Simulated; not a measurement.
# What other settings do to the phonons of Mo2C monolayer, part 2 of 2

Which inputs matter for the phonons of Mo2C monolayer, and which break the run?

DFT PBEsol, scalar-relativistic, plane waves, PAW; PAW set soft_1.

So far, highest frequency on the path or at a solved wavevector (cm⁻¹): step 3 (phonons on a q mesh) 702.

## Step 5: Test: Gaussian smearing 0.01 eV

The change under test: Gaussian smearing 0.01 eV. Smearing changes how the states near the Fermi level or the gap screen a displacement. Against the base run the input also has a 2×2×1 q mesh.

input.yaml reads:

```yaml
crystal:
  lattice:
    - [2.9598988274, 0.0, 0.0]
    - [-1.4799494137, 2.5633475772, 0.0]
    - [0.0, 0.0, 28.6]
  atoms:
    - { symbol: C, position: [0.0, 0.0, 0.3496503497] }
    - { symbol: Mo, position: [0.3333333333, 0.6666666667, 0.390416411] }
    - { symbol: Mo, position: [0.6666666667, 0.3333333333, 0.3088842884] }
  periodic: [true, true, false]
kpoints:
  mp_grid: { grid: [18, 18, 1] }
hamiltonian:
  xc: pbesol
  pseudopotentials: { kind: paw, paw: { folder: soft_1 }, xc_functional: pbe }
scf:
  occupations: { method: gaussian, width: 0.01 }
output:
  eigenvalues: true
phonons:
  method: dfpt
  qmesh: [2, 2, 1]
  temperatures: { t_max: 1000, t_step: 50 }
  qpath:
    path:
      - [0.0, 0.0, 0.0]
      - [0.5, 0.0, 0.0]
      - [0.33333333, 0.33333333, 0.0]
      - [0.0, 0.0, 0.0]
    npoints: 10
```

Run with:

```
dft run input.yaml --threads 8 --pin off --max-ram 16384MiB --backend cpu --events-out ev --progress --plain --runs-dir out
```

Numbers of over 12 decimals in the logs are rounded to 6 here.

Log:

```text
[...]
Crystal: 3 atoms, lattice volume = 216.995 Å³
Basis set: ecut = 420 eV, 4163 PW (Γ), exchange–correlation on 40×40×384 points (8 copies of the dense FFT grid, shifted against one another)
Bands: 20, of which v1, the nominal top of the filled ones, is band 16 counted from 1 (15 counted from 0)
Symmetry: 12 space group operations
k-points: 37 of 324 (irreducible under 6 space group operations, time reversal used)
[...]
SCF iter   1: F=—  HF=-10044.227735 eV  |F-HF|=—  |Δ(HF+E_count)|=         —  Δρ=7.21e-2  dr2=2.21e1  ethr=3.10e-3  ⟨swp⟩=13.6  Hψ=6493  notcnv=0
[...]
SCF iter  13: F=-10039.129815 eV  HF=-10039.129815 eV  |F-HF|=7.28e-12  |Δ(HF+E_count)|=  2.87e-10  Δρ=3.48e-8  dr2=2.13e-12  ethr=1.00e-12  ⟨swp⟩=14.5  Hψ=7280  notcnv=0
SCF 1 converged in 13 iterations: F = -10039.129815 eV  dr2 = 2.13e-12
[...]
WARN: eigensolver did not converge in 2 slots of this pass, the one above among them; of largest residual over every band (k=8): 1 band(s) unlocked (lowest unlocked band 19, counted from 0; max residual 6.79e-6 eV among the unlocked bands, 6.79e-6 eV over every band); of lowest unlocked band (k=1): band 19
[...]
SCF converged after 13 iterations
Free energy (F): -10039.129815 eV
[...]
Internal energy: -10039.129717 eV  (E = F + TS)
E sigma→0 (E₀):  -10039.129766 eV
Entropy (-TS):   -0.000098 eV (-0.033 meV/atom)
Fermi energy:    -5.037188 eV
[...]
--- Band table (eV; the first three rows and the last of 37) ---
  k-point 0: bands = [... 12 lower, -7.1950, -6.4241, -6.4241, -5.7211, -5.6577, -4.8164, -4.8164, -3.7171]
  k-point 1: bands = [... 12 lower, -7.1768, -6.5938, -6.3529, -5.7783, -5.6057, -4.8602, -4.8331, -3.6456]
  k-point 2: bands = [... 12 lower, -7.1934, -6.8871, -6.1486, -6.0601, -5.4951, -4.9148, -4.7280, -3.4935]
  k-point 36: bands = [... 12 lower, -6.9150, -6.7605, -6.7605, -5.4669, -3.8116, -3.8116, -2.2094, -2.2094]
[...]
ASR residual: 5.583e-5 → 0.000e0 eV/Å²; symmetrization residual: 8.757e-6 eV/Å²
[...]
ASR residual per site (eV/Å²): 5.46e-5 5.29e-5 5.58e-5
  Γ frequencies (cm⁻¹): 0.00 0.00 0.00 181.18 181.18 247.36 652.18 652.18 667.66
--- Phonons (arbitrary-q DFPT): 2 irreducible q on the 2×2×1 mesh ---
[...]
interpolated dispersion: 31 rows × 9 modes
[...]
zero-point energy: 0.187474 eV/cell   skipped modes (ω ≤ 0): 3   left out of the sums: 5.79e-4 of the cell's modes: C_V's classical limit lies that fraction below 3 k_B per atom; for a crystal, a wire or a layer, F and S can be off by more, and a phonons.interpolated_qmesh denser along its periods is the remedy for the sampling
```

The job ended after 80 s (8 threads of Arm Neoverse V2, shared host; peak memory 1.4 GiB).

Numbers from this step:

| Item | Value |
| --- | --- |
| sum-rule residual before enforcement | 5.58e-5 eV/Å² |
| lowest frequency on the path | 0 cm⁻¹ |
| highest frequency on the path or at a solved wavevector | 702.1 cm⁻¹ |
| mean frequency | 336.1 cm⁻¹ |
| highest optical mode at the zone centre (no LO-TO term) | 667.7 cm⁻¹ |
| lowest optical zone-centre mode | 181.2 cm⁻¹ |
| lowest mode on the q mesh (acoustic modes at Γ apart) | 143.1 cm⁻¹ |
| edges of the widest gap between branches, on path and mesh | 251, 648.6 cm⁻¹ |

Frequencies (cm⁻¹) solved at each irreducible wavevector; negative means imaginary. Frequencies by wavevector, by row:

```
q in reciprocal lattice units  star  mode 1  mode 2  mode 3  mode 4  mode 5  mode 6  mode 7  mode 8  mode 9
                        0 0 0     1       0       0       0   181.2   181.2   247.4   652.2   652.2   667.7
                     0 -0.5 0     3   143.1   148.8   162.2     178     214     251   649.6   664.3   702.1
```

Patterns of degenerate modes are one choice out of their space. Modes at Γ, with each element's share of the kinetic energy:

```
mode  frequency (cm⁻¹)  symmetry  C %  Mo %
   1               0.0  acoustic    6    94
   2               0.0  acoustic    6    94
   3               0.0  acoustic    6    94
   4             181.2        Eg    0   100
   5             181.2        Eg    0   100
   6             247.4       A1g    0   100
   7             652.2        Eu   94     6
   8             652.2        Eu   94     6
   9             667.7       A2u   94     6
```

Displacements in mode 5 (181.2 cm⁻¹), the largest set to 1:
```
C1   0.00  0.00  0.00
Mo2 -1.00  0.20  0.00
Mo3  1.00 -0.20  0.00
```

Displacements in mode 9 (667.7 cm⁻¹), the largest set to 1:
```
C1   0.00  0.00  1.00
Mo2  0.00  0.00 -0.06
Mo3  0.00  0.00 -0.06
```

With Gaussian smearing 0.01 eV the modes at Γ move by up to 24.4 cm⁻¹.

## Step 6: Test: symmetry off

The change under test: symmetry off. The result should not change, only the cost. Against the base run the input also has no q mesh.

input.yaml, the sections that differ from step 5:

```yaml
crystal:
  lattice:
    - [2.9598988274, 0.0, 0.0]
    - [-1.4799494137, 2.5633475772, 0.0]
    - [0.0, 0.0, 28.6]
  atoms:
    - { symbol: C, position: [0.0, 0.0, 0.3496503497] }
    - { symbol: Mo, position: [0.3333333333, 0.6666666667, 0.390416411] }
    - { symbol: Mo, position: [0.6666666667, 0.3333333333, 0.3088842884] }
  symmetry: { detect: false }
  periodic: [true, true, false]
scf:
  occupations: { method: methfessel_paxton, width: 0.2 }
phonons:
  method: dfpt
# kpoints, hamiltonian, output: as in step 5
```

Log:

```text
[...]
Crystal: 3 atoms, lattice volume = 216.995 Å³
Basis set: ecut = 420 eV, 4163 PW (Γ), exchange–correlation on 40×40×384 points (8 copies of the dense FFT grid, shifted against one another)
Bands: 20, of which v1, the nominal top of the filled ones, is band 16 counted from 1 (15 counted from 0)
Symmetry: 1 space group operations
k-points: 164 of 324 (time reversal used)
[...]
SCF iter   1: F=—  HF=-10044.225704 eV  |F-HF|=—  |Δ(HF+E_count)|=         —  Δρ=7.21e-2  dr2=2.20e1  ethr=3.10e-3  ⟨swp⟩=12.0  Hψ=60654  notcnv=0
[...]
SCF iter  12: F=-10039.128035 eV  HF=-10039.128035 eV  |F-HF|=1.02e-10  |Δ(HF+E_count)|=  6.66e-10  S|Δr|=    0.00e0  Δρ=5.53e-8  dr2=9.33e-12  ethr=1.00e-12  ⟨swp⟩=26.2  Hψ=41007  notcnv=0
SCF 1 converged in 12 iterations: F = -10039.128035 eV  dr2 = 9.33e-12
[...]
SCF converged after 12 iterations
[...]
Free energy (F): -10039.128035 eV
[...]
Internal energy: -10039.131505 eV  (E = F + TS)
E sigma→0 (E₀):  -10039.128902 eV
Entropy (-TS):   0.003470 eV (1.157 meV/atom)
Fermi energy:    -4.991431 eV
[...]
--- Band table (eV; the first three rows and the last of 164) ---
  k-point 0: bands = [... 12 lower, -7.1662, -6.3893, -6.3893, -5.7051, -5.6412, -4.7848, -4.7848, -3.6857, ... 4 higher]
  k-point 1: bands = [... 12 lower, -7.1479, -6.5604, -6.3183, -5.7579, -5.5887, -4.8283, -4.8046, -3.6144, ... 4 higher]
  k-point 2: bands = [... 12 lower, -7.1634, -6.8554, -6.1143, -6.0345, -5.4768, -4.8820, -4.7041, -3.4627, ... 4 higher]
  k-point 163: bands = [... 12 lower, -9.2965, -5.2435, -5.1714, -3.6590, -3.6479, -3.5568, -2.9388, -2.4929, ... 4 higher]
  ° read free of the cell's end (the report's vacuum.weakly_bound_levels)
[...]
k mesh reduced under 1 symmetry operation, with k and −k counted as one. Each operation leaves every solved perturbation unchanged. A smaller set is not used because the run's symmetry group and k mesh have no further operation
  ASR residual: 5.996e-5 → 0.000e0 eV/Å²; symmetrization residual: 6.163e-6 eV/Å²
  ASR residual per site (eV/Å²): 6.00e-5 5.36e-5 2.71e-5
  Γ frequencies (cm⁻¹): 0.00 0.00 0.00 164.98 164.98 223.00 648.05 648.05 669.66
[...]
```

The job ended after 2 min (8 threads; peak memory 2.4 GiB).

This step gave:

* sum-rule residual before enforcement: 6.00e-5 eV/Å²
* highest optical mode at the zone centre (no LO-TO term): 669.7 cm⁻¹
* lowest optical zone-centre mode: 165.0 cm⁻¹

Patterns of degenerate modes are one choice out of their space. Modes at Γ, with each element's share of the kinetic energy:

```csv
mode,frequency (cm⁻¹),symmetry,C %,Mo %
1,0.0,acoustic,6,94
2,0.0,acoustic,6,94
3,0.0,acoustic,6,94
4,165.0,Eg,0,100
5,165.0,Eg,0,100
6,223.0,A1g,0,100
7,648.0,Eu,94,6
8,648.0,Eu,94,6
9,669.7,A2u,94,6
```

With symmetry off the modes at Γ move by less than 0.1 cm⁻¹.

## Step 7: What came out

```
highest optical mode at the zone centre (no LO-TO term), base                      : 670 cm⁻¹
lowest optical zone-centre mode, base                                              : 165 cm⁻¹
highest optical mode at the zone centre (no LO-TO term), Gaussian smearing 0.01 eV : 668 cm⁻¹
lowest optical zone-centre mode, Gaussian smearing 0.01 eV                         : 181 cm⁻¹
highest optical mode at the zone centre (no LO-TO term), symmetry off              : 670 cm⁻¹
lowest optical zone-centre mode, symmetry off                                      : 165 cm⁻¹
```

What this shows: Of the tests that ran, the largest move (24.4 cm⁻¹) comes with Gaussian smearing 0.01 eV. With three SCF iterations the run did not converge: too few SCF iterations. With Gaussian smearing 0.01 eV the modes at Γ move by up to 24.4 cm⁻¹. With symmetry off the modes at Γ move by less than 0.1 cm⁻¹. With no gap, or one that is small against the smearing, the frequencies hang on the k mesh and the smearing, most of all near Kohn anomalies. In a sheet or slab the interpolated bending branch near Γ is rough, since the rotational sum rule isn't imposed. The PAW files were made for PBE and serve the other functionals too. The starting cell was built on a prototype and not taken from a measurement. These are harmonic frequencies at zero temperature: anharmonic shifts, linewidths and thermal expansion are left out.

[Logs are printed without paths, hosts, clocks, repeated set-up lines and the standing remarks that a program may print on its own settings, such as how far it seeks lower states.]

[Hosts, paths, dates, database ids (printed as entryN), source tags and the programs' standing remarks are cut or masked in the printed files.]
